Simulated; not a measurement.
# SrHfO3 (model cell, started as cubic perovskite with Hf in the octahedra): following an unstable mode, part 3 of 3

Wanted: the energy along a soft mode of SrHfO3 (model cell, started as cubic perovskite with Hf in the octahedra) and the structure at the end.

DFT PBEsol, scalar-relativistic, plane waves, PAW; PAW set soft_1.

So far. Step 5 (Energy along the mode, all amplitudes (two of the runs …): The lowest of the steps tried is at 0.32 Å, 34.3 meV/atom below the parent; the bottom of the well need not coincide with a step. Step 7 (The new phase in its own primitive cell): The largest force component left is 0.041 meV/Å and the pressure is -0.006 GPa, within the tolerances set. The cell now holds 13.54 Å³/atom. The relaxed cell has a = 5.780, c = 14.042 Å (conventional setting).

The structure was built from a prototype and need not be the compound's stable phase.

### 8. Modes of the new phase, k-mesh 6×6×6

A relaxed structure may still be a saddle point, so its zone-centre modes are computed. The response to a homogeneous field gives the Born charges and the dielectric tensor.

The input, input.yaml:

```yaml
crystal:
  lattice:
    - [2.8897835576, 1.6684173149, 4.6806949284]
    - [-2.8897835576, 1.6684173149, 4.6806949284]
    - [0.0, -3.3368346297, 4.6806949284]
  atoms:
    - { symbol: Sr, position: [0.25, 0.25, 0.25] }
    - { symbol: Sr, position: [0.75, 0.75, 0.75] }
    - { symbol: Hf, position: [0.5, 0.5, 0.5] }
    - { symbol: Hf, position: [0.0, 0.0, 0.0] }
    - { symbol: O, position: [0.8164449123, 0.25, 0.6835550877] }
    - { symbol: O, position: [0.1835550877, 0.75, 0.3164449123] }
    - { symbol: O, position: [0.6835550877, 0.8164449123, 0.25] }
    - { symbol: O, position: [0.3164449123, 0.1835550877, 0.75] }
    - { symbol: O, position: [0.25, 0.6835550877, 0.8164449123] }
    - { symbol: O, position: [0.75, 0.3164449123, 0.1835550877] }
kpoints:
  mp_grid: { grid: [6, 6, 6] }
hamiltonian:
  xc: pbesol
  pseudopotentials: { kind: paw, paw: { folder: soft_1 }, xc_functional: pbe }
scf:
  occupations: { method: fixed }
output:
  eigenvalues: true
phonons:
  method: dfpt
  dielectric: true
  rigid_motions: translations
```

Run with:

```sh
> dft run input.yaml --threads 8 --pin off --max-ram 16384MiB --backend cpu --events-out ev --progress --plain --runs-dir out
```

Numbers of over 12 decimals in the logs are rounded to 6 here.

Output:

```text
[...]
Crystal: 10 atoms, lattice volume = 135.404 Å³
Basis set: ecut = 420 eV, 2685 PW (Γ), exchange–correlation on 80×80×80 points (8 copies of the dense FFT grid, shifted against one another)
Bands: 65, of which v1, the nominal top of the filled ones, is band 54 counted from 1 (53 counted from 0)
Symmetry: 12 space group operations
k-points: 112 of 216 (irreducible under 1 space group operation, time reversal used)
[...]
SCF iter   1: F=—  HF=-41568.322552 eV  |F-HF|=—  |Δ(HF+E_count)|=         —  Δρ=9.16e-2  dr2=9.04e0  ethr=3.10e-3  ⟨swp⟩=5.2  Hψ=25083  notcnv=0  defer=803
[...]
SCF iter  12: F=-41565.963764 eV  HF=-41565.963764 eV  |F-HF|=3.64e-11  |Δ(HF+E_count)|=  2.18e-11  Δρ=1.58e-7  dr2=2.44e-11  ethr=1.00e-12  ⟨swp⟩=19.0  Hψ=57102  notcnv=0
SCF 1 converged in 12 iterations: F = -41565.963764 eV  dr2 = 2.44e-11
[...]
NSCF: frozen V_eff on 6 k-points
DFPT response loops at Γ: preconditioner auto → none (the input reference at scf.mixing.eps_inf says where Resta's filter doesn't serve); β = 0.50; Broyden in place of MSR1
SCF converged after 12 iterations
Free energy (F): -41565.963764 eV
[...]
Internal energy: -41565.963764 eV  (E = F + TS)
E sigma→0 (E₀):  -41565.963764 eV
Fermi energy:    10.349027 eV
[...]
--- Band table (eV; the first three rows and the last of 112) ---
  k-point 0: bands = [... 50 lower, 10.0585, 10.1749, 10.1749, 10.3490, 14.4175, 14.5330, 14.5330, 15.6233, ... 7 higher]
  k-point 1: bands = [... 50 lower, 9.9971, 10.1198, 10.1492, 10.2161, 14.7097, 14.8167, 14.8193, 16.0392, ... 7 higher]
  k-point 2: bands = [... 50 lower, 9.7862, 10.0075, 10.0835, 10.1156, 15.3461, 15.4719, 15.5493, 16.7135, ... 7 higher]
  k-point 111: bands = [... 50 lower, 9.6672, 9.6672, 9.7534, 9.7534, 16.2359, 16.2359, 16.2516, 16.2516, ... 7 higher]
--- Phonons (Γ-DFPT): 6 representative perturbations + reference, on 112 of 216 k-points (Σ response iterations 26) ---
  k mesh reduced under 1 symmetry operation, with k and −k counted as one. Each operation leaves every solved perturbation unchanged. A smaller set is not considered because the run solves the response to a homogeneous field
  ASR residual: 1.145e-4 → 0.000e0 eV/Å²; symmetrization residual: 3.019e-5 eV/Å²
  ASR residual per site (eV/Å²): 5.48e-5 5.48e-5 1.77e-5 1.77e-5 1.14e-4 1.14e-4 1.14e-4 1.14e-4 1.14e-4 1.14e-4
  Γ frequencies (cm⁻¹): -41.63 -41.63 0.00 0.00 0.00 39.22 84.65 120.60 120.60 163.79 163.79 173.18 173.18 189.22 208.13 208.13 214.14 255.45 266.79 266.79 308.91 361.20 405.91 405.91 516.40 542.23 542.23 593.34 593.34 811.17
  ε∞ (high-frequency dielectric tensor):
        4.516026    -0.000000     0.000000
        0.000000     4.516026    -0.000000
        0.000000    -0.000000     4.386129
  softest optical mode at Γ: -41.63 cm⁻¹; the repairs (sum rule, projections) moved no ω² at Γ by more than (4.17 cm⁻¹)²
  Born effective charges Z* (e; rows j = field, columns β = displacement):
    site 0:
         2.57896   -0.00000   -0.00000
         0.00000    2.57896   -0.00000
        -0.00000   -0.00000    2.40380
    site 1:
         2.57896   -0.00000   -0.00000
         0.00000    2.57896   -0.00000
         0.00000   -0.00000    2.40380
    site 2:
         5.78597    0.37905   -0.00000
        -0.37905    5.78597   -0.00000
         0.00000   -0.00000    5.55091
    site 3:
         5.78597   -0.37905    0.00000
         0.37905    5.78597   -0.00000
        -0.00000   -0.00000    5.55091
    site 4:
        -3.19022    0.69612   -1.07039
         0.69612   -2.38641    0.61799
        -1.11994    0.64660   -2.65157
    site 5:
        -3.19022    0.69612   -1.07039
         0.69612   -2.38641    0.61799
        -1.11994    0.64660   -2.65157
    site 6:
        -1.98450   -0.00000   -0.00000
         0.00000   -3.59212   -1.23598
         0.00000   -1.29320   -2.65157
    site 7:
        -1.98450   -0.00000   -0.00000
         0.00000   -3.59212   -1.23598
         0.00000   -1.29320   -2.65157
    site 8:
        -3.19022   -0.69612    1.07039
        -0.69612   -2.38641    0.61799
         1.11994    0.64660   -2.65157
    site 9:
        -3.19022   -0.69612    1.07039
        -0.69612   -2.38641    0.61799
         1.11994    0.64660   -2.65157
  Z* charge neutrality: 5.928e-5 e pre-enforcement
  k-mesh period / interband length: 34.5 Å / 1.58 Å = 21.79 at k = (0.0000, 0.0000, 0.0000), direct gap 4.068 eV — 14 or more, which is no proof of convergence
  optical modes at Γ without the LO–TO term, one row a degenerate level:
      ω (cm⁻¹)  modes    IR ((D/Å)²/amu)
        -41.63      2             0.0000
         39.22      1            20.8090
         84.65      1             0.0000
        120.60      2            13.5883
        163.79      2             0.0000
        173.18      2            29.0759
        189.22      1            27.8545
[...]
optical modes at Γ + LO–TO along q̂ = [1.0000, 0.0000, 0.0000]:
      ω (cm⁻¹)  modes    IR ((D/Å)²/amu)
[...]
optical modes at Γ + LO–TO along q̂ = [0.0000, 1.0000, 0.0000]:
      ω (cm⁻¹)  modes    IR ((D/Å)²/amu)
[...]
optical modes at Γ + LO–TO along q̂ = [0.0000, 0.0000, 1.0000]:
      ω (cm⁻¹)  modes    IR ((D/Å)²/amu)
[...]
208.13      2             8.4042
        214.14      1             0.0000
        255.45      1             0.0000
        266.79      2            70.3733
        308.91      1             0.0000
        340.74      1            10.2487
        361.20      1             0.0000
        405.91      2             0.0000
        542.23      2            61.8786
        593.34      2             0.0000
        695.73      1            75.6652
        811.17      1             0.0000
```

Run time: 4.9 min. Hardware: 8 threads of Intel Xeon at 2.70GHz, shared host; peak memory 4.1 GiB; 31 min of CPU time.

This step gave:

```
sum-rule residual before enforcement                    : 1.14e-4 eV/Å²
miss of the charge sum rule                             : 5.93e-5 e
point group                                             : -3m
highest optical mode at the zone centre (no LO-TO term) : 811.2 cm⁻¹
lowest optical zone-centre mode                         : -41.63 cm⁻¹
mean high-frequency dielectric constant                 : 4.473
largest Born charge (third of the trace)                : 5.708 e
top of the zone-centre spectrum with the field          : 811.2 cm⁻¹
```

Without the LO-TO term. Patterns of degenerate modes are one choice out of their space. Modes at Γ, with each element's share of the kinetic energy (negative means imaginary):

| mode | frequency (cm⁻¹) | symmetry | Sr % | Hf % | O % |
| --- | --- | --- | --- | --- | --- |
| 1 | -41.6 | Eg | 18 | 0 | 82 |
| 2 | -41.6 | Eg | 18 | 0 | 82 |
| 3 | 0.0 | acoustic | 28 | 57 | 15 |
| 4 | 0.0 | acoustic | 28 | 57 | 15 |
| 5 | 0.0 | acoustic | 28 | 57 | 15 |
| 6 | 39.2 | A2u | 58 | 5 | 37 |
| 7 | 84.7 | A2g | 97 | 0 | 3 |
| 8 | 120.6 | Eu | 47 | 10 | 43 |
| 9 | 120.6 | Eu | 47 | 10 | 43 |
| 10 | 163.8 | Eg | 82 | 0 | 18 |
| 11 | 163.8 | Eg | 82 | 0 | 18 |
| 12 | 173.2 | Eu | 13 | 42 | 45 |
| 13 | 173.2 | Eu | 13 | 42 | 45 |
| 14 | 189.2 | A2u | 14 | 37 | 49 |
| 15 | 208.1 | Eu | 11 | 58 | 31 |
| 16 | 208.1 | Eu | 11 | 58 | 31 |
| 17 | 214.1 | A1u | 0 | 97 | 3 |
| 18 | 255.4 | A1g | 0 | 0 | 100 |
| 19 | 266.8 | Eu | 1 | 32 | 66 |
| 20 | 266.8 | Eu | 1 | 32 | 66 |
| 21 | 308.9 | A1u | 0 | 3 | 97 |
| 22 | 361.2 | A2g | 3 | 0 | 97 |
| 23 | 405.9 | Eg | 0 | 0 | 100 |
| 24 | 405.9 | Eg | 0 | 0 | 100 |
| 25 | 516.4 | A2u | 0 | 1 | 99 |
| 26 | 542.2 | Eu | 0 | 1 | 99 |
| 27 | 542.2 | Eu | 0 | 1 | 99 |
| 28 | 593.3 | Eg | 0 | 0 | 100 |
| 29 | 593.3 | Eg | 0 | 0 | 100 |
| 30 | 811.2 | A2g | 0 | 0 | 100 |

Displacements in mode 1 (-41.6 cm⁻¹), the largest set to 1:
```
Sr1  0.03  0.33  0.00
Sr2 -0.03 -0.33  0.00
Hf3  0.00  0.00  0.00
Hf4  0.00  0.00  0.00
O5  -0.01  0.56  0.41
O6   0.01 -0.56 -0.41
O7   0.05  0.71 -1.00
O8  -0.05 -0.71  1.00
O9   0.15  0.57  0.59
O10 -0.15 -0.57 -0.59
```

Displacements in mode 16 (208.1 cm⁻¹), the largest set to 1:
```
Sr1  0.40  0.00  0.00
Sr2  0.40  0.00  0.00
Hf3 -0.10  0.63  0.00
Hf4 -0.11 -0.63  0.00
O5  -0.02 -0.56 -0.64
O6  -0.02 -0.56 -0.64
O7  -1.00  0.00  0.01
O8  -1.00  0.00  0.01
O9  -0.03  0.57  0.63
O10 -0.03  0.57  0.63
```

Optical modes at the zone centre, without and with the macroscopic field of the longitudinal modes; each column is sorted by frequency, so a row need not hold one and the same mode. Modes with and without the field, by row:

| rank among optical modes | no field (cm⁻¹) | q along (1, 0, 0) (cm⁻¹) | q along (0, 0, 1) (cm⁻¹) |
| --- | --- | --- | --- |
| 1 | -41.6 | -41.6 | -41.6 |
| 2 | -41.6 | -41.6 | -41.6 |
| 3 | 39.2 | 39.2 | 84.7 |
| 4 | 84.7 | 84.7 | 117.6 |
| 5 | 120.6 | 120.6 | 120.6 |
| 6 | 120.6 | 131.9 | 120.6 |
| 7 | 163.8 | 163.8 | 163.8 |
| 8 | 163.8 | 163.8 | 163.8 |
| 9 | 173.2 | 173.2 | 173.2 |
| 10 | 173.2 | 189.2 | 173.2 |
| 11 | 189.2 | 194 | 208.1 |
| 12 | 208.1 | 208.1 | 208.1 |
| 13 | 208.1 | 214.1 | 214.1 |
| 14 | 214.1 | 218.9 | 255.4 |
| 15 | 255.4 | 255.4 | 266.8 |
| 16 | 266.8 | 266.8 | 266.8 |
| 17 | 266.8 | 308.9 | 308.9 |
| 18 | 308.9 | 361.2 | 340.7 |
| 19 | 361.2 | 405.9 | 361.2 |
| 20 | 405.9 | 405.9 | 405.9 |
| 21 | 405.9 | 412.4 | 405.9 |
| 22 | 516.4 | 516.4 | 542.2 |
| 23 | 542.2 | 542.2 | 542.2 |
| 24 | 542.2 | 593.3 | 593.3 |
| 25 | 593.3 | 593.3 | 593.3 |
| 26 | 593.3 | 706.9 | 695.7 |
| 27 | 811.2 | 811.2 | 811.2 |

Born charge (rows field, columns displacement) (e), principal values of the symmetric part by kind of site:

| atom | atoms with these values | low | middle | high | mean |
| --- | --- | --- | --- | --- | --- |
| Sr1 | 2 | 2.40 | 2.58 | 2.58 | 2.52 |
| Hf3 | 2 | 5.55 | 5.79 | 5.79 | 5.71 |
| O5 | 6 | -4.47 | -1.98 | -1.77 | -2.74 |

In full for O5:

```
-3.19  0.70 -1.07
 0.70 -2.39  0.62
-1.12  0.65 -2.65
```

High-frequency dielectric tensor:

```
4.52 0.00 0.00
0.00 4.52 0.00
0.00 0.00 4.39
```

Transverse modes; imaginary modes are left out. Infrared lines, with heights relative to the strongest:

| position (cm⁻¹) | label | relative intensity |
| --- | --- | --- |
| 39 | A2u | 30 |
| 85 | A2g | 0.0 |
| 121 | Eu | 19 |
| 164 | Eg | 0.0 |
| 173 | Eu | 41 |
| 189 | A2u | 40 |
| 208 | Eu | 12 |
| 214 | A1u | 0.0 |
| 255 | A1g | 0.0 |
| 267 | Eu | 100 |
| 309 | A1u | 0.0 |
| 361 | A2g | 0.0 |
| 406 | Eg | 0.0 |
| 516 | A2u | 53 |
| 542 | Eu | 88 |
| 593 | Eg | 0.0 |
| 811 | A2g | 0.0 |

Before it was imposed, the acoustic sum rule was missed by 1.1e-4 eV/Å² and the charge sum rule by 5.9e-5 e. Small misses are needed for a sound result but don't prove that mesh and cutoff are converged. The lowest optical mode is imaginary, 41.6i cm⁻¹, so the energy falls along it.

### 9. What came out

| Item | Value |
| --- | --- |
| unstable mode of the parent | q = (-0.5, -0.5, -0.5), 176i cm⁻¹ |
| depth at the lowest point sampled | 34.3 meV/atom |
| largest atomic shift at that point | 0.32 Å |
| space group reached (within 0.01 Å) | R-3c |
| energy gained over the parent (first relaxation, on the mesh of the frozen mode) | 40.3 meV/atom |
| volume per atom, phase reached | 13.5 Å³ |
| gap on the k-mesh, phase reached | 4.07 eV |
| lowest optical zone-centre mode, phase reached | -41.6 cm⁻¹ |
| highest optical mode at the zone centre (no LO-TO term), phase reached | 811 cm⁻¹ |

Along this mode the structure falls into R-3c, 40.3 meV/atom below the parent. At the parent's cell the well is 34.32 meV/atom deep on the steps tried, with its lowest point at a shift of 0.32 Å. Relaxing atoms and cell changes the gain by +5.94 meV/atom against the lowest step (energies at zero smearing). The new phase still has an imaginary mode at the zone centre of its cell, so it is a saddle point on the way to a lower structure. Of the 4 patterns followed to their end from this parent, this one ends 2.22 meV/atom above the lowest, Imma. Each path keeps the symmetry of its pattern, so a lower phase may lie along a pattern not tried. Spin-orbit coupling is left out, which can matter for the heavy elements here. The PAW files were made for PBE and serve the other functionals too. The starting cell was built on a prototype and not taken from a measurement, so the phase need not exist.

[Logs are printed without paths, hosts, clocks, repeated set-up lines and the standing remarks that a program may print on its own settings, such as how far it seeks lower states.]

[Hosts, paths, dates, database ids (printed as entryN), source tags and the programs' standing remarks are cut or masked in the printed files.]
